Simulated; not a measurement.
# λ, α²F and ρ(T) of Ru(0001) film of 4 layers, part 2 of 4

Wanted: the electron–phonon coupling λ, α²F(ω) and the phonon-limited resistivity of Ru(0001) film of 4 layers, on meshes from cheap to dear.

DFT PBEsol, scalar-relativistic, plane waves, PAW; PAW set soft_1.

So far: Starting point; Rough relaxation.

## (3) Relaxation

Lattice constant and positions set the bands and the force constants, so the cell is relaxed first.

Contents of input.yaml:

```yaml
crystal:
  lattice:
    - [2.6533747669, 0.0, 0.0]
    - [-1.3266873834, 2.2978899539, 0.0]
    - [0.0, 0.0, 36.8936184257]
  atoms:
    - { symbol: Ru, position: [0.3333333333, 0.6666666667, 0.152395785] }
    - { symbol: Ru, position: [0.6666666667, 0.3333333333, 0.2089888924] }
    - { symbol: Ru, position: [0.3333333333, 0.6666666667, 0.2666166662] }
    - { symbol: Ru, position: [0.6666666667, 0.3333333333, 0.3232097736] }
  periodic: [true, true, false]
kpoints:
  mp_grid: { grid: [12, 12, 1] }
hamiltonian:
  xc: pbesol
  pseudopotentials: { kind: paw, paw: { folder: soft_1 }, xc_functional: pbe }
scf:
  occupations: { method: gaussian, width: 0.1 }
output:
  forces: true
  stress: true
  eigenvalues: true
  write_density: true
  write_potential: true
  elf: true
  volumetric_format: npy
relax:
  adjacent_minimum: "off"
  f_tol: 0.005
  max_steps: 80
  cell: { stress_2d_tol: 0.02 }
```

Run with:

```bash
> dft run input.yaml --threads 4 --pin off --max-ram 20480MiB --backend cpu --events-out ev --progress --plain --runs-dir out
```

Numbers of over 12 decimals in the logs are rounded to 6 here.

What it wrote:

```text
[the first part of the log is left out]
  E_aug_tail   = 0.002432  (compensation charges beyond the density's cutoff)
  E_ewald      = 188479.778787
  E_core_change = 1.013187  (= ΣΔE_core)
  E_smearing   = -0.022273  (= −TS)
  E_closure    = -0.000000  (closes the sum)
  Σ components = -23263.858605   (vs F -23263.858605, Δ=0.00e0)
--- Forces (eV/Å), atoms counted from 1 ---
  atom   1  Ru     0.00000000     0.00000000    -0.00262267
  atom   2  Ru     0.00000000     0.00000000     0.00061743
  atom   3  Ru    -0.00000000    -0.00000000    -0.00061743
  atom   4  Ru    -0.00000000    -0.00000000     0.00262267
  max |Σ_I F_I| component: 5.78e-19 eV/Å
--- 2D stress c σ (N/m, compression-positive) ---
        0.014786      -0.000000      -0.000000
       -0.000000       0.014786       0.000000
       -0.000000       0.000000       0.000000
  P = ½ c Tr σ = 0.0148 N/m
--- Band table (eV; the first three rows and the last of 19) ---
[...]
--- Relaxed structure (3 steps of the walk, 3 accepted, 1 SCFs on fresh bases) ---
[...]
cell:  # Å, volume = 225.1565 Å³
    - [2.654613, -2.8880945298643812e-11, 0]
    - [-1.327307, 2.298963, 0]
    - [0, 0, 36.8936184257]
  atoms:
    - { symbol: Ru, position: [0.333333, 0.666667, 0.152469] }
    - { symbol: Ru, position: [0.666667, 0.333333, 0.208780] }
    - { symbol: Ru, position: [0.333333, 0.666667, 0.266826] }
    - { symbol: Ru, position: [0.666667, 0.333333, 0.323137] }
```

Wall time 15 s (4 threads of Arm Neoverse V1, shared host); peak memory 0.62 GiB.

Step by step:

```
step  energy less that of the first step (eV)  largest force component (eV/Å)  volume (Å³)
   1                                   0.0000                          0.2111       224.95
   2                                  -0.0018                          0.0261       225.17
   3                                  -0.0018                          0.0027       225.16
   4                                  -0.0019                          0.0026       225.16
```

The log counts 1 steps on a newly chosen plane-wave basis, not all of them marked here; energy and pressure can jump at such steps.

```
cell as run  before  after  change
      a (Å)   2.653  2.655  +0.0 %
      b (Å)   2.653  2.655  +0.0 %
```

Valence density in the ca plane at fractional y = 0.333, with atoms of Ru within 0.2 Å of it. It is the smooth field of the valence electrons, not physical close to the nuclei.

Ten steps, logarithmic in the rise over the least value, from '0' (0 e/Å³) to '9' (11 e/Å³), each cell a mean:
```
00000000001234333577643334334677631000000000
00000000001223334799853333335899741000000000
00000000001223334799963333335899841000000000
00000000001233334689853333335799741000000000
00000000001244433467643344333566521000000000
00000000001356543344333456433344321000000000
00000000001356543333323466533333211000000000
00000000001345533344433455433344321000000000
```
Columns run along c (16.0 Å, from fractional 0.02 to 0.46 of the cell), rows up along a (2.7 Å). Atoms in or near the plane, at fractional coordinates: Ru at (0.21, 0.67), Ru at (0.32, 0.67).

ELF in the ca plane at fractional y = 0.333, with atoms of Ru within 0.2 Å of it. It is the smooth field of the valence electrons, not physical close to the nuclei.

Values, 5 rows by 16 columns, each cell a mean:
```
0.00 0.01 0.08 0.24 0.29 0.27 0.44 0.46 0.28 0.27 0.39 0.53 0.17 0.06 0.01 0.00
0.00 0.01 0.08 0.29 0.35 0.30 0.50 0.51 0.29 0.30 0.43 0.56 0.18 0.05 0.01 0.00
0.00 0.01 0.07 0.24 0.29 0.28 0.43 0.45 0.28 0.28 0.39 0.52 0.17 0.06 0.01 0.00
0.00 0.01 0.06 0.17 0.34 0.31 0.29 0.29 0.29 0.34 0.27 0.31 0.24 0.10 0.01 0.00
0.00 0.01 0.06 0.17 0.34 0.31 0.28 0.29 0.29 0.34 0.27 0.30 0.24 0.10 0.01 0.00
```
Columns run along c (16.0 Å, from fractional 0.02 to 0.46 of the cell), rows up along a (2.7 Å). Atoms in or near the plane, at fractional coordinates: Ru at (0.21, 0.67), Ru at (0.32, 0.67).

Electrostatic potential energy in the ca plane at fractional y = 0.333, with atoms of Ru within 0.2 Å of it. With pseudopotentials it is smooth inside the atoms' cores, unlike the true potential.

Ten even steps from '0' (-88 eV) to '9' (0 eV), each cell a mean:
```
99999999999988898632479988898533589999999999
99999999999999998400168999997200279999999999
99999999999999998300058999996100179999999999
99999999999999998400169999997300379999999999
99999999999987889754589887898644799999999999
99999999999876689988899866789888899999999999
99999999999865689998999755689999999999999999
99999999999876789887899866789877899999999999
```
Columns run along c (16.0 Å, from fractional 0.02 to 0.46 of the cell; values clipped at the 3rd and 97th percentile), rows up along a (2.7 Å). Atoms in or near the plane, at fractional coordinates: Ru at (0.21, 0.67), Ru at (0.32, 0.67).

The relaxation ends with a largest force component of 0.0026 eV/Å.

## (4) Relaxing tightly for phonons

Residual forces and stress shift phonon frequencies, so the cell is relaxed again, with tight thresholds and the mesh and smearing of this input.

input.yaml, the sections that differ from step 3:

```yaml
crystal:
  lattice:
    - [2.6546132699, 0.0, 0.0]
    - [-1.3273066349, 2.2989625289, 0.0]
    - [0.0, 0.0, 36.8936184257]
  atoms:
    - { symbol: Ru, position: [0.3333333333, 0.6666666667, 0.1524687031] }
    - { symbol: Ru, position: [0.6666666667, 0.3333333333, 0.2087795611] }
    - { symbol: Ru, position: [0.3333333333, 0.6666666667, 0.2668259975] }
    - { symbol: Ru, position: [0.6666666667, 0.3333333333, 0.3231368555] }
  periodic: [true, true, false]
scf:
  occupations: { method: methfessel_paxton, width: 0.2 }
relax:
  adjacent_minimum: "off"
  f_tol: 0.001
  max_steps: 60
  cell: { stress_2d_tol: 0.002 }
# kpoints, hamiltonian, output: as in step 3
```

What it wrote:

```text
[the first part of the log is left out]
  E_aug_tail   = 0.002431  (compensation charges beyond the density's cutoff)
  E_ewald      = 188511.780938
  E_core_change = 1.013187  (= ΣΔE_core)
  E_smearing   = 0.002468  (= −TS)
  E_closure    = 0.000000  (closes the sum)
  Σ components = -23263.847632   (vs F -23263.847632, Δ=0.00e0)
--- Forces (eV/Å), atoms counted from 1 ---
  atom   1  Ru    -0.00000000    -0.00000000     0.00007276
  atom   2  Ru     0.00000000    -0.00000000    -0.00000333
  atom   3  Ru     0.00000000     0.00000000     0.00000333
  atom   4  Ru     0.00000000     0.00000000    -0.00007276
  max |Σ_I F_I| component: 5.20e-18 eV/Å
--- 2D stress c σ (N/m, compression-positive) ---
       -0.000832       0.000000      -0.000000
        0.000000      -0.000832      -0.000000
       -0.000000      -0.000000      -0.000000
  P = ½ c Tr σ = -0.0008 N/m
--- Band table (eV; the first three rows and the last of 19) ---
[...]
--- Relaxed structure (3 steps of the walk, 3 accepted, 1 SCFs on fresh bases) ---
[...]
cell:  # Å, volume = 225.1095 Å³
    - [2.654336, -2.886451468062433e-11, 0]
    - [-1.327168, 2.298723, 0]
    - [0, 0, 36.8936184257]
  atoms:
    - { symbol: Ru, position: [0.333333, 0.666667, 0.152457] }
    - { symbol: Ru, position: [0.666667, 0.333333, 0.208785] }
    - { symbol: Ru, position: [0.333333, 0.666667, 0.266821] }
    - { symbol: Ru, position: [0.666667, 0.333333, 0.323149] }
```

Elapsed: 16 s, on 4 threads; peak memory 0.62 GiB; 62 s of CPU time.

Little changed from the start: no atom moved by 0.005 Å and no cell edge by 0.1 %.

ELF in the ca plane at fractional y = 0.333, with atoms of Ru within 0.2 Å of it. It is the smooth field of the valence electrons, not physical close to the nuclei.

Values, 5 rows by 16 columns, each cell a mean:
```
0.00 0.01 0.08 0.24 0.29 0.27 0.44 0.46 0.28 0.27 0.39 0.53 0.17 0.06 0.01 0.00
0.00 0.01 0.08 0.29 0.35 0.30 0.50 0.51 0.29 0.30 0.43 0.56 0.18 0.05 0.01 0.00
0.00 0.01 0.07 0.24 0.29 0.28 0.43 0.45 0.28 0.28 0.39 0.52 0.17 0.06 0.01 0.00
0.00 0.01 0.06 0.17 0.34 0.31 0.29 0.29 0.29 0.34 0.27 0.31 0.24 0.10 0.01 0.00
0.00 0.01 0.06 0.17 0.34 0.31 0.28 0.29 0.29 0.34 0.27 0.30 0.24 0.10 0.01 0.00
```
Columns run along c (16.0 Å, from fractional 0.02 to 0.46 of the cell), rows up along a (2.7 Å). Atoms in or near the plane, at fractional coordinates: Ru at (0.21, 0.67), Ru at (0.32, 0.67).

Valence density in the ca plane at fractional y = 0.333, with atoms of Ru within 0.2 Å of it. It is the smooth field of the valence electrons, not physical close to the nuclei.

Ten steps, logarithmic in the rise over the least value, from '0' (0 e/Å³) to '9' (11 e/Å³), each cell a mean:
```
00000000001234333577643334334677631000000000
00000000001223334799853333335899741000000000
00000000001223334799963333335899841000000000
00000000001233334689853333335799741000000000
00000000001244433467643344333566521000000000
00000000001356543344333456433344321000000000
00000000001356543333323466533333211000000000
00000000001345533344433455433344321000000000
```
Columns run along c (16.0 Å, from fractional 0.02 to 0.46 of the cell), rows up along a (2.7 Å). Atoms in or near the plane, at fractional coordinates: Ru at (0.21, 0.67), Ru at (0.32, 0.67).

Electrostatic potential energy in the ca plane at fractional y = 0.333, with atoms of Ru within 0.2 Å of it. With pseudopotentials it is smooth inside the atoms' cores, unlike the true potential.

Ten even steps from '0' (-88 eV) to '9' (0 eV), each cell a mean:
```
99999999999988898632479988898533589999999999
99999999999999998400168999997200279999999999
99999999999999998300058999996100179999999999
99999999999999998400169999997300379999999999
99999999999987889754589887898644799999999999
99999999999876689988899866789888899999999999
99999999999865689998999755689999999999999999
99999999999876789887899866789877899999999999
```
Columns run along c (16.0 Å, from fractional 0.02 to 0.46 of the cell; values clipped at the 3rd and 97th percentile), rows up along a (2.7 Å). Atoms in or near the plane, at fractional coordinates: Ru at (0.21, 0.67), Ru at (0.32, 0.67).

## (5) Phonons: q 2×2×1, k 8×8×1

Couplings are defined for a stable lattice alone, so phonons come first.

Contents of input.yaml:

```yaml
crystal:
  lattice:
    - [2.6543364707, 0.0, 0.0]
    - [-1.3271682353, 2.2987228138, 0.0]
    - [0.0, 0.0, 36.8936184257]
  atoms:
    - { symbol: Ru, position: [0.3333333333, 0.6666666667, 0.1524568267] }
    - { symbol: Ru, position: [0.6666666667, 0.3333333333, 0.2087845117] }
    - { symbol: Ru, position: [0.3333333333, 0.6666666667, 0.2668210469] }
    - { symbol: Ru, position: [0.6666666667, 0.3333333333, 0.3231487319] }
  periodic: [true, true, false]
kpoints:
  mp_grid: { grid: [8, 8, 1] }
hamiltonian:
  xc: pbesol
  pseudopotentials: { kind: paw, paw: { folder: soft_1 }, xc_functional: pbe }
scf:
  occupations: { method: methfessel_paxton, width: 0.2 }
output:
  eigenvalues: true
phonons:
  method: dfpt
  qmesh: [2, 2, 1]
  temperatures: { t_max: 1000, t_step: 50 }
  qpath:
    path:
      - [0.0, 0.0, 0.0]
      - [0.5, 0.0, 0.0]
      - [0.33333333, 0.33333333, 0.0]
      - [0.0, 0.0, 0.0]
    npoints: 10
```

What it wrote:

```text
Warning: crystal.symmetry: narrowed to the stabiliser of the run's FFT grids — unitary ops 12 → 6. A phonons.method: dfpt run fills in the rows of the dynamical matrix that it does not solve by its symmetry operations, which is exact only for operations that map its FFT grids onto themselves: filled in by any other, the frequencies could depend on the order in which like atoms are typed, or, by more than the grids' own error, on where the crystal sits among the grids' points. Excluded: 6 operations. The run can therefore solve more perturbations, solve them on more k-points, or both, and cost more. [rest of the remark cut]
[...]
Crystal: 4 atoms, lattice volume = 225.110 Å³
Basis set: ecut = 420 eV, 4497 PW (Γ), exchange–correlation on 36×36×500 points (8 copies of the dense FFT grid, shifted against one another)
Bands: 39, of which v1, the nominal top of the filled ones, is band 32 counted from 1 (31 counted from 0)
Symmetry: 12 space group operations
k-points: 10 of 64 (irreducible under 6 space group operations, time reversal used)
[...]
SCF iter   1: F=—  HF=-23266.764202 eV  |F-HF|=—  |Δ(HF+E_count)|=         —  Δρ=6.10e-2  dr2=1.06e1  ethr=3.10e-3  ⟨swp⟩=15.4  Hψ=2959  notcnv=0
[...]
SCF iter   2: F=—  HF=-23266.047212 eV  |F-HF|=—  |Δ(HF+E_count)|=   7.17e-1  S|Δr|=    0.00e0  Δρ=5.61e-2  dr2=7.28e0  ethr=3.10e-3  ⟨swp⟩=15.4  Hψ=4997  notcnv=0  defer=12
automatic band count: the SCF goes on with 46 bands, as 39 were too few: they end inside the smearing window of the response
SCF iter   3: F=—  HF=-23263.887952 eV  |F-HF|=—  |Δ(HF+E_count)|=    2.16e0  S|Δr|=    0.00e0  Δρ=6.53e-3  dr2=3.14e-1  ethr=3.10e-3  ⟨swp⟩=4.3  Hψ=1373  notcnv=0  defer=39
[...]
SCF iter  15: F=-23263.843413 eV  HF=-23263.843413 eV  |F-HF|=1.20e-10  |Δ(HF+E_count)|=  5.09e-10  S|Δr|=    0.00e0  Δρ=1.49e-8  dr2=4.88e-13  ethr=1.00e-12  ⟨swp⟩=11.8  Hψ=2718  notcnv=0
SCF 1 converged in 15 iterations: F = -23263.843413 eV  dr2 = 4.88e-13
[...]
phonons: the bands overlap, so this run is a metal and interpolates without the dipole-dipole term. If the crystal is really an insulator or semiconductor, its LO-TO splitting is missing
NSCF: frozen V_eff on 10 k-points
[...]
DFPT response loops at q = (0, 0, 0) (fractional): preconditioner auto → none (partly filled bands, converged f_vac=0.720); β = 0.50; Broyden in place of MSR1
[...]
SCF converged after 15 iterations
Stability not checked: this state was not tested for a lower state beside it, because cold or Methfessel-Paxton smearing, or corrected tetrahedra, fill the levels in a way that the test cannot read (fill_not_monotonic; see scf.lower_state_search)
Free energy (F): -23263.843413 eV
[...]
Internal energy: -23263.820619 eV  (E = F + TS)
E sigma→0 (E₀):  -23263.837714 eV
Entropy (-TS):   -0.022793 eV (-5.698 meV/atom)
Fermi energy:    -5.180906 eV
[...]
--- Band table (eV; the first three rows and the last of 10) ---
  k-point 0: bands = [... 28 lower, -7.3378, -7.3378, -7.1304, -6.0372, -6.0372, -5.2024, -5.0121, -5.0121, ... 10 higher]
  k-point 1: bands = [... 28 lower, -7.1034, -7.1002, -6.9264, -6.5146, -6.1104, -6.0335, -5.5305, -5.1358, ... 10 higher]
  k-point 2: bands = [... 28 lower, -6.9501, -6.9344, -6.2649, -5.9836, -5.7986, -5.2665, -5.2102, -5.0072, ... 10 higher]
  k-point 9: bands = [... 28 lower, -6.8708, -6.5336, -5.7461, -4.5257, -4.4574, -4.3485, -3.9124, -3.6739, ... 10 higher]
  ° read free of the cell's end (the report's vacuum.weakly_bound_levels)
--- Phonons (Γ-DFPT): 8 representative perturbations + reference (Σ response iterations 38) ---
  ASR residual: 1.199e-4 → 0.000e0 eV/Å²; symmetrization residual: 2.082e-4 eV/Å²
  The last average, over the group as it would stand without the narrowing to the FFT grids, took up to 6.969e-5 eV/Å² of the zone centre's force constants
  ASR residual per site (eV/Å²): 4.58e-5 1.20e-4 3.55e-5 1.17e-4
  Γ frequencies (cm⁻¹): 0.00 0.00 0.00 74.87 74.87 138.52 152.11 152.11 191.53 191.53 237.99 267.99
--- Phonons (arbitrary-q DFPT): 2 irreducible q on the 2×2×1 mesh ---
  q = [0.0000, 0.0000, 0.0000] (star 1, of the zone-centre solve; hermiticity 2.49e-5, symmetrization 2.77e-11, taken by the last average 4.18e-6): -0.00 0.00 0.00 74.87 74.87 138.52 152.11 152.11 191.53 191.53 237.99 267.99
  q = [0.0000, -0.5000, 0.0000] (star 3, 12 solved perturbations on 21 of 64 k-point pairs; hermiticity 2.48e-6, symmetrization 5.02e-10, taken by the last average 3.30e-6): 96.84 112.41 117.00 135.74 148.50 176.49 178.00 183.85 193.72 211.14 252.44 272.26
  sum rule: each row above includes the acoustic sum rule's correction from the zone centre's row sums; it moved no ω² by more than (0.57 cm⁻¹)²
  mesh force constants: q→R imaginary residual 9.24e-18; ASR residual 1.199e-4 → 0.000e0 eV/Å²; symmetrization residual 1.954e-14 eV/Å²
  interpolated dispersion: 31 rows × 12 modes
  density of states and harmonic sums: on the 28×28×1 q-mesh, interpolated from the force constants of a 2×2×1 supercell (no non-analytic term)
  largest difference from the sums on the solved wave vectors: F 1.56e-1 eV, S 2.20e-4 and C_V 6.43e-5 eV/K
  zero-point energy: 0.122269 eV/cell   skipped modes (ω ≤ 0): 3   left out of the sums: 3.19e-4 of the cell's modes: C_V's classical limit lies that fraction below 3 k_B per atom; for a crystal, a wire or a layer, F and S can be off by more, and a phonons.interpolated_qmesh denser along its periods is the remedy for the sampling
```

The job ended after 2.5 min (4 threads; peak memory 1.1 GiB; 9.4 min of CPU time).

Numbers from this step:

- zero point energy: 0.1223 eV/cell
- share of imaginary modes in the plain interpolation between solved wavevectors: 0
- highest frequency, solved or plainly interpolated: 272.3 cm⁻¹

Solved on the 2×2×1 mesh alone; all other wavevectors are interpolated. Phonon branches along the path, in cm⁻¹:

```
  point  branch 1  branch 2  branch 3  branch 4  branch 9  branch 10  branch 11  branch 12
      Γ         0         0         0        75       192        192        238        268
halfway        83        87        99       102       201        208        240        252
      M        97       112       117       136       194        211        252        272
halfway       100       118       121       137       201        225        251        267
      K       104       125       125       138       211        239        255        255
halfway        86        97       107       110       207        214        235        254
      Γ         0         0         0        75       192        192        238        268
```

Among the solved wavevectors the lowest mode, translations apart, is 74.9 cm⁻¹, so these are real on this k mesh.

[end of part 2 of 4]

[Logs are printed without paths, hosts, clocks, repeated set-up lines and the standing remarks that a program may print on its own settings, such as how far it seeks lower states.]

[Hosts, paths, dates, database ids (printed as entryN), source tags and the programs' standing remarks are cut or masked in the printed files.]
